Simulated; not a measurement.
# W(100) / 3 layers Ta(100) / W(100): resistance against film thickness

How does the resistance across the layers grow with the film in W(100) / 3 layers Ta(100) / W(100)?

Calculated with an electronic-structure code; plane-wave DFT, PBE, PAW files; ballistic transport by layer matching (Landauer), zero bias; PAW set soft_1.

## 1. Set-up

The cell holds 14 atoms: 11 W and 3 Ta. Cell: a = 3.165 Å, b = 3.165 Å, c = 22.801 Å, α = 90.0°, β = 90.0°, γ = 90.0°. It derives from W and Ta. Regions: lead, 11 atoms (11 W); films, 3 atoms (3 Ta). The structure is stacked along c, and the current runs across the ab planes.

## 2. With 3 layers

The film is laid into the lead at the lead's in-plane lattice, and the cell closes on the lead's own image. The mesh across the current, 24×24, is finer than the density's, because channels open and close sharply across the zone. Energies from -1 to 1 eV in steps of 0.036 eV cover the slope of the Fermi function at 300 K, so the program can form a conductance.

input.yaml reads:

```yaml
crystal:
  lattice:
    - [3.1648, 0.0, 0.0]
    - [0.0, 3.1648, 0.0]
    - [0.0, 0.0, 22.800895917]
  atoms:
    - { symbol: W, position: [0.0, 0.0, 0.0347003908] }
    - { symbol: W, position: [0.5, 0.5, 0.1041011725] }
    - { symbol: W, position: [0.0, 0.0, 0.1735019542] }
    - { symbol: W, position: [0.5, 0.5, 0.2429027359] }
    - { symbol: W, position: [0.0, 0.0, 0.3123035176] }
    - { symbol: Ta, position: [0.5, 0.5, 0.3864358087] }
    - { symbol: Ta, position: [0.0, 0.0, 0.4652996092] }
    - { symbol: Ta, position: [0.5, 0.5, 0.5441634096] }
    - { symbol: W, position: [0.0, 0.0, 0.6182957007] }
    - { symbol: W, position: [0.5, 0.5, 0.6876964824] }
    - { symbol: W, position: [0.0, 0.0, 0.7570972641] }
    - { symbol: W, position: [0.5, 0.5, 0.8264980458] }
    - { symbol: W, position: [0.0, 0.0, 0.8958988275] }
    - { symbol: W, position: [0.5, 0.5, 0.9652996092] }
kpoints:
  mp_grid: { grid: [12, 12, 2] }
hamiltonian:
  xc: pbe
  pseudopotentials: { kind: paw, paw: { folder: soft_1 } }
scf:
  occupations: { method: fermi_dirac, width: 0.1 }
output:
  transmission: { leads: [[0, 1]], kmesh: [24, 24], e_range: [-1.0, 1.0], de: 0.036 }
  write_potential: true
  write_density: true
  volumetric_format: npy
  elf: true
```

Command:

```sh
$ dft run input.yaml --threads 4 --pin off --max-ram 8192MiB --backend cpu --events-out ev --progress --plain --runs-dir out
```

Numbers of over 12 decimals in the logs are rounded to 6 here.

The program printed:

```text
Engine: dft, x86_64-unknown-linux-gnu
Pseudopotentials: kind: paw
Pseudopotential: W, paw, valence charge 14, recommended cutoff 420 eV (normal), soft_1/W.paw
Pseudopotential: Ta, paw, valence charge 13, recommended cutoff 420 eV (normal), soft_1/Ta.paw
Functional definition: PBE
  parameter kappa = 0.804
  parameter beta = 0.066725
  exchange = pbe_x(kappa = kappa, mu = beta*pi^2/3)
  correlation = pbe_c(beta = beta)
Crystal: 14 atoms, lattice volume = 228.373 Å³
Basis set: ecut = 420 eV, 4493 PW (Γ)
Bands: 116, of which v1, the nominal top of the filled ones, is band 97 counted from 1 (96 counted from 0)
Symmetry: 16 space group operations
Space group: P4/mmm (ITA 123), of the structure as read, at distance tolerance 6.1e-5 Å
k-points: 56 of 288
Non-local potential: W, projectors of the file, l = 0: 3, l = 1: 2, l = 2: 2, l = 3: 1
Non-local potential: Ta, projectors of the file, l = 0: 3, l = 1: 2, l = 2: 2, l = 3: 1
PAW form: soft (Blöchl's): semilocal exchange-correlation on the pseudo side does not see the compensation charge
PAW one-centre angular grid: W, 590 points (default); XC on 64 Gauss nodes
PAW one-centre angular grid: Ta, 590 points (default); XC on 64 Gauss nodes
Initial density: superposition of atomic densities (chi_scale 0.1, normalization cell, long waves of neutral atoms (reshape's long-wave potential 20.35 eV rms, cloud 3.32 Å wide))
Initial wavefunctions: pseudopotential atomic-orbital guess
Functional: x = pbe(κ = 0.804, μ = 0.219515), c = pbe(β = 0.066725)
SCF iter   1: F=—  HF=-144087.235852 eV  |F-HF|=—  |Δ(HF+E_count)|=         —  Δρ=1.83e-1  dr2=2.33e3  ethr=3.10e-3  ⟨swp⟩=5.3  Hψ=24766  notcnv=0  defer=4
preconditioner: auto → Kerker (q_TF=auto, 2.653 Å⁻¹)  [metal: Δε(μ)=0.019 eV  Ē_g=5.316 eV  σ=0.100 eV  W_gap=0.05  n_scr=70 (ndim 8)  ℏωp=22.1 eV  f_vac=0.000  D(μ)=12.45/eV (n_scr^D=134)]
SCF iter   2: F=—  HF=-144063.205476 eV  |F-HF|=—  |Δ(HF+E_count)|=    2.40e1  Δρ=1.03e-1  dr2=8.27e2  ethr=3.10e-3  ⟨swp⟩=3.0  Hψ=10902  notcnv=0  defer=128
SCF iter   3: F=—  HF=-144048.172535 eV  |F-HF|=—  |Δ(HF+E_count)|=    1.50e1  Δρ=3.94e-2  dr2=1.48e2  ethr=3.10e-3  ⟨swp⟩=4.0  Hψ=13403  notcnv=0  defer=95
SCF iter   4: F=—  HF=-144045.942793 eV  |F-HF|=—  |Δ(HF+E_count)|=    2.23e0  Δρ=2.20e-2  dr2=4.09e1  ethr=3.10e-3  ⟨swp⟩=3.1  Hψ=8449  notcnv=0  defer=119
SCF iter   5: F=—  HF=-144045.305725 eV  |F-HF|=—  |Δ(HF+E_count)|=   6.37e-1  Δρ=8.39e-3  dr2=3.68e0  ethr=3.10e-3  ⟨swp⟩=3.2  Hψ=8881  notcnv=0  defer=84
SCF iter   6: F=—  HF=-144045.234417 eV  |F-HF|=—  |Δ(HF+E_count)|=   7.13e-2  Δρ=2.46e-3  dr2=1.38e-1  ethr=1.91e-3  ⟨swp⟩=1.5  Hψ=6873  notcnv=0  defer=82
SCF iter   7: F=—  HF=-144045.228283 eV  |F-HF|=—  |Δ(HF+E_count)|=   6.13e-3  Δρ=4.15e-4  dr2=3.45e-3  ethr=7.16e-5  ⟨swp⟩=2.1  Hψ=7150  notcnv=0  defer=83
SCF iter   8: F=—  HF=-144045.228102 eV  |F-HF|=—  |Δ(HF+E_count)|=   1.81e-4  Δρ=7.08e-5  dr2=1.52e-4  ethr=1.79e-6  ⟨swp⟩=2.1  Hψ=7226  notcnv=0  defer=78
SCF iter   9: F=—  HF=-144045.228088 eV  |F-HF|=—  |Δ(HF+E_count)|=   1.32e-5  Δρ=2.08e-5  dr2=2.26e-5  ethr=7.86e-8  ⟨swp⟩=1.9  Hψ=7152  notcnv=0  defer=78
SCF iter  10: F=—  HF=-144045.228255 eV  |F-HF|=—  |Δ(HF+E_count)|=   1.66e-4  Δρ=6.99e-6  dr2=9.75e-7  ethr=1.17e-8  ⟨swp⟩=1.1  Hψ=6499  notcnv=0  defer=78
SCF iter  11: F=-144045.228255 eV  HF=-144045.228255 eV  |F-HF|=3.26e-8  |Δ(HF+E_count)|=   4.65e-8  Δρ=1.26e-6  dr2=3.40e-8  ethr=5.18e-11  ⟨swp⟩=8.9  Hψ=21859  notcnv=0
SCF 1 converged in 11 iterations: F = -144045.228255 eV  dr2 = 3.40e-8
  greatest PAW one-centre occupation: 0.999 electrons in one spin orbital (limit 2), on the W atom at site 12 (counted from 0), in its partial waves of l = 0
transmission: 294 of 2912 steps passed
transmission: 586 of 2912 steps passed
[...]
transmission: 2912 of 2912 steps passed
SCF converged after 11 iterations
Free energy (F): -144045.228255 eV
Harris-Foulkes:  -144045.228255 eV  (|F-HF|=3.26e-8)
Internal energy: -144044.999879 eV  (E = F + TS)
E sigma→0 (E₀):  -144045.114067 eV
Entropy (-TS):   -0.228376 eV (-16.313 meV/atom)
Fermi energy:    21.424509 eV
--- Per-component energies (eV) ---
  E_band       = -1264.726801
  E_kinetic    = 5820.120219
  E_local      = -9094.611751  (includes V_loc(G=0)·N_el)
  E_nonlocal   = -312.549371
  E_hartree    = 3833.175663
  E_xc         = -3909.464433
  E_vxc        = -3246.982271  (∫ρ·V_xc dr)
  E_paw        = -119270.588288  (= ΣΔE_a)
  E_vpaw       = -2097.062219  (= ΣTr[D̂ρ^β])
  E_aug_tail   = 0.001906  (compensation charges beyond the density's cutoff)
  E_ewald      = -21111.083825
  E_smearing   = -0.228376  (= −TS)
  E_closure    = -0.000000  (closes the sum)
  Σ components = -144045.228255   (vs F -144045.228255, Δ=0.00e0)
--- Band table (eV; the first three rows and the last of 56) ---
  k-point 0: bands = [... 93 lower, 21.0843, 21.4892, 21.4892, 21.5085, 21.6128, 21.6418, 22.0887, 22.1720, ... 15 higher]
  k-point 1: bands = [... 93 lower, 21.0773, 21.0773, 21.4987, 21.5657, 21.5657, 21.8686, 21.8686, 22.1169, ... 15 higher]
  k-point 2: bands = [... 93 lower, 21.2636, 21.3433, 21.4315, 21.7314, 21.8105, 21.8518, 21.8721, 22.1047, ... 15 higher]
  k-point 55: bands = [... 93 lower, 21.2483, 22.1212, 22.1212, 22.8139, 22.8139, 23.6734, 23.6784, 23.9150, ... 15 higher]
--- Transmission ---
  basis      : 89 plane waves across, 32 finite elements along
  points     : 91, standing for a mesh of 24 x 24
  filling    : by the input's occupations and mesh, since the crystals that have channels conduct as metals do. If one of these is a semiconductor, that mesh has misplaced its level
  energies   : 56 from -1.000000 to 0.980000 eV about the Fermi level, 0.036000 eV apart; the leads are filled to 0.000000 eV, and channels, transmission and decay are at 0.008000 eV
  crystal 0  : W1, at the sites [0, 1], period 1.5824 Å, over 17.41 Å; its Hamiltonian steps by up to 3.8 meV
    offset         : up to 0.0000 Å between an atom of the period and one for which it stands
    filled         : 32.2 meV under the level at which it is neutral
    channels       : 1.218750e0 a spin
    conductance    : 9.4385e14 S/m² at 300 K; may be off by some 0.1 % by where its bands' edges are placed, 6.7 % from the k-mesh, 2.6 % from the distance to neutral
    slowest decay  : 0.0254 /Å at (0.2917, 0.2500)
  junction   : crystal 0 to crystal 0, -0.70 to 20.52 Å
    transmission   : 5.060084e-1 a spin
    conductance    : 3.8823e14 S/m² at 300 K (4.1473e14 on every other point, 3.8740e14 on every other energy)
    error estimate : 0.2 % from the energy spacing and 0.0 % from band edges of the leads and from resonances (wavevectors taken as independent; lower de), 9.6 % from the k-mesh, 1.7 % from the steps of its leads' Hamiltonians or their offsets (lay more layers), 0.6 % from the distance to neutral
    resistance     : 1.5163e-3 Ω µm² beyond half of each lead's own
```

It took 2.4 min on 4 threads of Intel Xeon Platinum 8488C (Sapphire Rapids), shared host; peak memory 1.5 GiB.

This step gave:

```yaml
free_energy: -144045.2283 eV
energy_at_zero_smearing: -144045.1141 eV
fermi_energy: 21.42 eV
cell_area: 10.02 Å²
step_of_the_lead_s_potential: 3.8 meV
ballistic_conductance_of_the_lead: 9.44e14 S/m²
estimated_errors_of_the_lead_s_conductance: 0.1, 6.7, 2.6 % (band edges, k-mesh, distance from neutral)
lead_conductance_per_cell: 1.220 G₀
conductance_of_the_junction: 3.88e14 S/m²
junction_conductance_per_cell: 0.5019 G₀
estimated_errors_of_the_junction_s_conductance: 0.2, 0, 9.6, 1.7, 0.6 % (energy step, band edges, k-mesh, leads' steps, distance from neutral)
area_resistance_that_the_stack_adds_contact_term_taken_off_spin_by_spin: 1.516 fΩ m²
```

Per spin. The transmission, zone mean by energy, zero at the Fermi level:

```csv
energy (eV),"transmission, zone mean"
-1.000,0.591
-0.892,0.570
-0.820,0.579
-0.712,0.579
-0.640,0.576
-0.532,0.587
-0.496,0.593
-0.424,0.579
-0.352,0.553
-0.244,0.552
-0.136,0.522
-0.064,0.492
0.008,0.506
0.044,0.496
0.116,0.489
0.224,0.523
0.332,0.517
0.404,0.538
0.512,0.587
0.620,0.650
0.692,0.688
0.800,0.724
0.872,0.751
0.980,0.795
```

Per spin. Table of open channels, zone mean, lead by energy, zero at the Fermi level:

energy (eV), open channels, zone mean, lead and a bar from the least value:
```
   -1.000       1.35 #####
   -0.928       1.30 ####
   -0.856       1.26 ###
   -0.784       1.29 ###
   -0.712       1.27 ###
   -0.676       1.27 ###
   -0.604       1.17 
   -0.532       1.19 #
   -0.460       1.17 
   -0.388       1.18 
   -0.316       1.16 
   -0.244       1.18 #
   -0.172       1.18 #
   -0.100       1.17 
   -0.028       1.17 
    0.008       1.22 ##
    0.080       1.30 ####
    0.152       1.38 ######
    0.224       1.53 ##########
    0.296       1.60 ############
    0.368       1.75 ################
    0.440       1.86 ###################
    0.512       1.86 ###################
    0.584       1.89 ####################
    0.656       2.04 ########################
    0.692       2.09 #########################
    0.764       2.12 ##########################
    0.836       2.13 ##########################
    0.908       2.25 ##############################
    0.980       2.26 ##############################
```

Transmission over k1 and k2. At 0.0080 eV from the Fermi level.

Ten even steps from '_' (0.00) to '@' (3.31):
```
++++::______________**##%%##**______________::++
==::__________________--@@--__________________::
______________________--++--____________________
____________________::--==--::__________________
__________________--::------::--________________
________________--::--::::::--::--______________
______________::::::::......::::::::____________
____________--::::..__________..::::--__________
--________--::::..______________..::::--________
##**____::::--::________..________::--::::____**
%%##--------::..______::--::______..::--------##
@@%%@@++==--::..____..------..____..::--==++@@%%
%%##--------::..______::--::______..::--------##
##**____::::--::________..________::--::::____**
--________--::::..______________..::::--________
____________--::::..__________..::::--__________
______________::::::::......::::::::____________
________________--::--::::::--::--______________
__________________--::------::--________________
____________________::--==--::__________________
______________________--++--____________________
==::__________________--@@--__________________::
++++::______________**##%%##**______________::++
++++==____________--##%%@@%%##--____________==++
```
Columns: k1 (b1) from -0.5 to 0.458; rows upwards: k2 (b2) from -0.5 to 0.458.

Open channels over k1 and k2. At 0.0080 eV from the Fermi level.

Values, 12 rows by 16 columns, each cell a mean:
```
1.83 0.83 0.00 0.00 0.00 0.00 1.50 3.17 3.83 2.83 0.67 0.00 0.00 0.00 0.17 1.17
0.00 0.00 0.00 0.00 0.00 0.00 0.50 1.83 2.33 1.67 0.00 0.00 0.00 0.00 0.00 0.00
0.00 0.00 0.00 0.00 0.00 0.33 1.17 2.17 2.50 1.83 0.83 0.17 0.00 0.00 0.00 0.00
0.00 0.00 0.00 0.00 0.67 1.00 1.67 2.00 2.00 2.00 1.33 1.00 0.33 0.00 0.00 0.00
2.83 1.50 0.67 1.00 1.50 1.83 2.33 3.67 4.00 3.33 2.00 1.67 1.33 1.00 0.67 2.00
4.00 3.67 2.17 2.83 2.00 2.00 4.00 4.00 4.00 4.00 3.33 2.00 2.33 2.67 2.50 3.83
4.00 2.67 1.67 2.00 2.00 2.00 3.33 4.00 4.00 4.00 2.67 2.00 2.00 2.00 1.67 3.33
0.83 0.50 0.00 0.33 1.00 1.33 2.00 2.67 3.00 2.33 1.83 1.17 0.83 0.17 0.17 0.50
0.00 0.00 0.00 0.00 0.17 0.83 1.33 2.00 2.00 2.00 1.00 0.67 0.00 0.00 0.00 0.00
0.00 0.00 0.00 0.00 0.00 0.00 0.83 2.17 2.83 1.83 0.33 0.00 0.00 0.00 0.00 0.00
0.83 0.17 0.00 0.00 0.00 0.00 0.67 2.00 2.83 1.50 0.33 0.00 0.00 0.00 0.00 0.33
2.00 1.67 0.00 0.00 0.00 0.00 2.33 4.00 4.00 4.00 1.00 0.00 0.00 0.00 0.50 1.83
```
Columns: k1 (b1) from -0.5 to 0.458; rows upwards: k2 (b2) from -0.5 to 0.458.

Electrostatic potential energy in the ca plane at fractional y = 0.000, with atoms of W and Ta within 0.2 Å of it. With pseudopotentials it is smooth inside the atoms' cores, unlike the true potential.

Ten even steps from '0' (-25 eV) to '9' (23 eV), each cell a mean:
```
20002799610004899510005999840002799972000389
62136999852137999842248999973125899986213699
98789999987789999987789999998788999999878999
99999999999999999999999999999999999999999999
99899999999899999999999999999999999999999999
75458999975468999875568999986557999997546899
40014899730015899620026999851003799984001589
10002799610003898400004899830001699961000279
```
Columns run along c (16.0 Å, from fractional 0.00 to 0.70 of the cell; values clipped at the 3rd and 97th percentile), rows up along a (3.2 Å). Atoms in or near the plane, at fractional coordinates: W at (0.03, 0.00), W at (0.17, 0.00), W at (0.31, 0.00), Ta at (0.47, 0.00), W at (0.62, 0.00).

ELF in the ca plane at fractional y = 0.000, with atoms of W and Ta within 0.2 Å of it. It is the smooth field of the valence electrons, not physical close to the nuclei.

Ten even steps from '0' (0.15) to '9' (0.72), each cell a mean:
```
68585032177583141286582154059578125316848403
26652255236652354246642465227884146523665235
30003555420013555410024555631002565553101355
54346544554356545543456534775346763466434554
42124555542135545531146545763124764455212454
12222465312222465212223565422432356542222245
48884143158883253178872364139997036415988314
66066032174074031282282153068048115206507503
```
Columns run along c (16.0 Å, from fractional 0.00 to 0.70 of the cell), rows up along a (3.2 Å). Atoms in or near the plane, at fractional coordinates: W at (0.03, 0.00), W at (0.17, 0.00), W at (0.31, 0.00), Ta at (0.47, 0.00), W at (0.62, 0.00).

Valence density in the ca plane at fractional y = 0.000, with atoms of W and Ta within 0.2 Å of it. It is the smooth field of the valence electrons, not physical close to the nuclei.

Values in e/Å³, 5 rows by 16 columns, each cell a mean:
```
3.3 2.4 0.3 2.5 3.2 0.3 1.7 4.0 0.4 0.3 3.2 1.8 0.2 1.5 4.1 0.5
0.6 0.5 0.3 0.5 0.5 0.3 0.4 0.6 0.3 0.3 0.6 0.4 0.2 0.4 0.6 0.3
0.3 0.3 0.3 0.3 0.3 0.3 0.3 0.3 0.3 0.3 0.3 0.3 0.2 0.3 0.3 0.3
1.1 0.8 0.3 0.9 1.1 0.3 0.6 1.3 0.3 0.3 1.2 0.7 0.2 0.6 1.3 0.3
4.0 3.0 0.3 3.1 3.9 0.3 2.1 4.7 0.5 0.4 3.7 2.3 0.2 1.9 4.9 0.6
```
Columns run along c (16.0 Å, from fractional 0.00 to 0.70 of the cell), rows up along a (3.2 Å). Atoms in or near the plane, at fractional coordinates: W at (0.03, 0.00), W at (0.17, 0.00), W at (0.31, 0.00), Ta at (0.47, 0.00), W at (0.62, 0.00).

The lead's potential steps by 3.8 meV from period to period, small in itself. The program estimates the junction's conductance to 9.6 % from the k-mesh, 0.6 % from the leads' distance from neutral and 1.7 % from their steps.

By hand: 1/G − 1/G_lead = 1/0.3882 − 1/0.9438 = 1.52 fΩ m² with G in 10¹⁵ S/m².

## 3. With 5 layers, k-mesh 12×12×1, film layers 5

The stack now holds 5 film layers; the k-mesh follows the cell, and the energies span -0.27 to 0.27 eV.

System of this step: W(100) / 5 layers Ta(100) / W(100). The cell holds 16 atoms: 11 W and 5 Ta. Its edges and angles: a = 3.165 Å, b = 3.165 Å, c = 26.397 Å, α = 90.0°, β = 90.0°, γ = 90.0°. It derives from W and Ta. Regions: lead, 11 atoms (11 W); films, 5 atoms (5 Ta). The structure is stacked along c, and the current runs across the ab planes.

input.yaml reads:

```yaml
crystal:
  lattice:
    - [3.1648, 0.0, 0.0]
    - [0.0, 3.1648, 0.0]
    - [0.0, 0.0, 26.3972265283]
  atoms:
    - { symbol: W, position: [0.0, 0.0, 0.0299728458] }
    - { symbol: W, position: [0.5, 0.5, 0.0899185374] }
    - { symbol: W, position: [0.0, 0.0, 0.1498642289] }
    - { symbol: W, position: [0.5, 0.5, 0.2098099205] }
    - { symbol: W, position: [0.0, 0.0, 0.2697556121] }
    - { symbol: Ta, position: [0.5, 0.5, 0.3337881972] }
    - { symbol: Ta, position: [0.0, 0.0, 0.4019076757] }
    - { symbol: Ta, position: [0.5, 0.5, 0.4700271542] }
    - { symbol: Ta, position: [0.0, 0.0, 0.5381466327] }
    - { symbol: Ta, position: [0.5, 0.5, 0.6062661113] }
    - { symbol: W, position: [0.0, 0.0, 0.6702986963] }
    - { symbol: W, position: [0.5, 0.5, 0.7302443879] }
    - { symbol: W, position: [0.0, 0.0, 0.7901900795] }
    - { symbol: W, position: [0.5, 0.5, 0.8501357711] }
    - { symbol: W, position: [0.0, 0.0, 0.9100814626] }
    - { symbol: W, position: [0.5, 0.5, 0.9700271542] }
kpoints:
  mp_grid: { grid: [12, 12, 1] }
hamiltonian:
  xc: pbe
  pseudopotentials: { kind: paw, paw: { folder: soft_1 } }
scf:
  occupations: { method: fermi_dirac, width: 0.1 }
output:
  transmission:
    leads: [[0, 1]]
    kmesh: [24, 24]
    e_range: [-0.27, 0.27]
    de: 0.036
  write_potential: true
  write_density: true
  volumetric_format: npy
```

The program printed:

```text
[...]
Crystal: 16 atoms, lattice volume = 264.394 Å³
Basis set: ecut = 420 eV, 5201 PW (Γ)
Bands: 132, of which v1, the nominal top of the filled ones, is band 110 counted from 1 (109 counted from 0)
Symmetry: 16 space group operations
[...]
k-points: 28 of 144
[...]
--- Transmission ---
  basis      : 89 plane waves across, 38 finite elements along
  points     : 91, standing for a mesh of 24 x 24
[...]
filled         : 30.3 meV under the level at which it is neutral
    channels       : 1.246528e0 a spin
[...]
slowest decay  : 0.0193 /Å at (0.2917, 0.2500)
  junction   : crystal 0 to crystal 0, -0.70 to 24.12 Å
    transmission   : 5.523906e-1 a spin
[...]
resistance     : 1.3438e-3 Ω µm² beyond half of each lead's own
[key lines of the parts left out:]
SCF converged after 11 iterations
Free energy (F): -163911.610931 eV
Fermi energy:    21.041322 eV
```

Wall time 72 s (4 threads); peak memory 1.4 GiB; 4.3 min of CPU time.

This step gave:

| Item | Value |
| --- | --- |
| free energy | -163911.6109 eV |
| energy at zero smearing | -163911.4616 eV |
| Fermi energy | 21.04 eV |
| step of the lead's potential | 4.2 meV |
| ballistic conductance of the lead | 9.45e14 S/m² |
| estimated errors of the lead's conductance | 0, 6.7, 2.5 % (band edges, k-mesh, distance from neutral) |
| lead conductance per cell | 1.222 G₀ |
| conductance of the junction | 4.16e14 S/m² |
| junction conductance per cell | 0.5384 G₀ |
| estimated errors of the junction's conductance | 0.3, 0, 11.1, 3, 0.2 % (energy step, band edges, k-mesh, leads' steps, distance from neutral) |
| area resistance that the stack adds (contact term taken off, spin by spin) | 1.344 fΩ m² |

Per spin. Transmission, zone mean against energy, zero at the Fermi level:

```csv
energy (eV),"transmission, zone mean"
-0.270,0.550
-0.234,0.543
-0.198,0.536
-0.162,0.543
-0.126,0.548
-0.090,0.538
-0.054,0.528
-0.018,0.512
0.018,0.552
0.054,0.527
0.090,0.533
0.126,0.528
0.162,0.541
0.198,0.554
0.234,0.551
0.270,0.536
```

The conductance of the junction is 4.2e14 S/m², 7.3 % over the 3.9e14 S/m² of the last finished run, within the error estimates, leads' steps apart, of 9.6 and 11 %.

(Part 1 of 2 ends here.)

[Logs are printed without paths, hosts, clocks, repeated set-up lines and the standing remarks that a program may print on its own settings, such as how far it seeks lower states.]

[Hosts, paths, dates, database ids (printed as entryN), source tags and the programs' standing remarks are cut or masked in the printed files.]
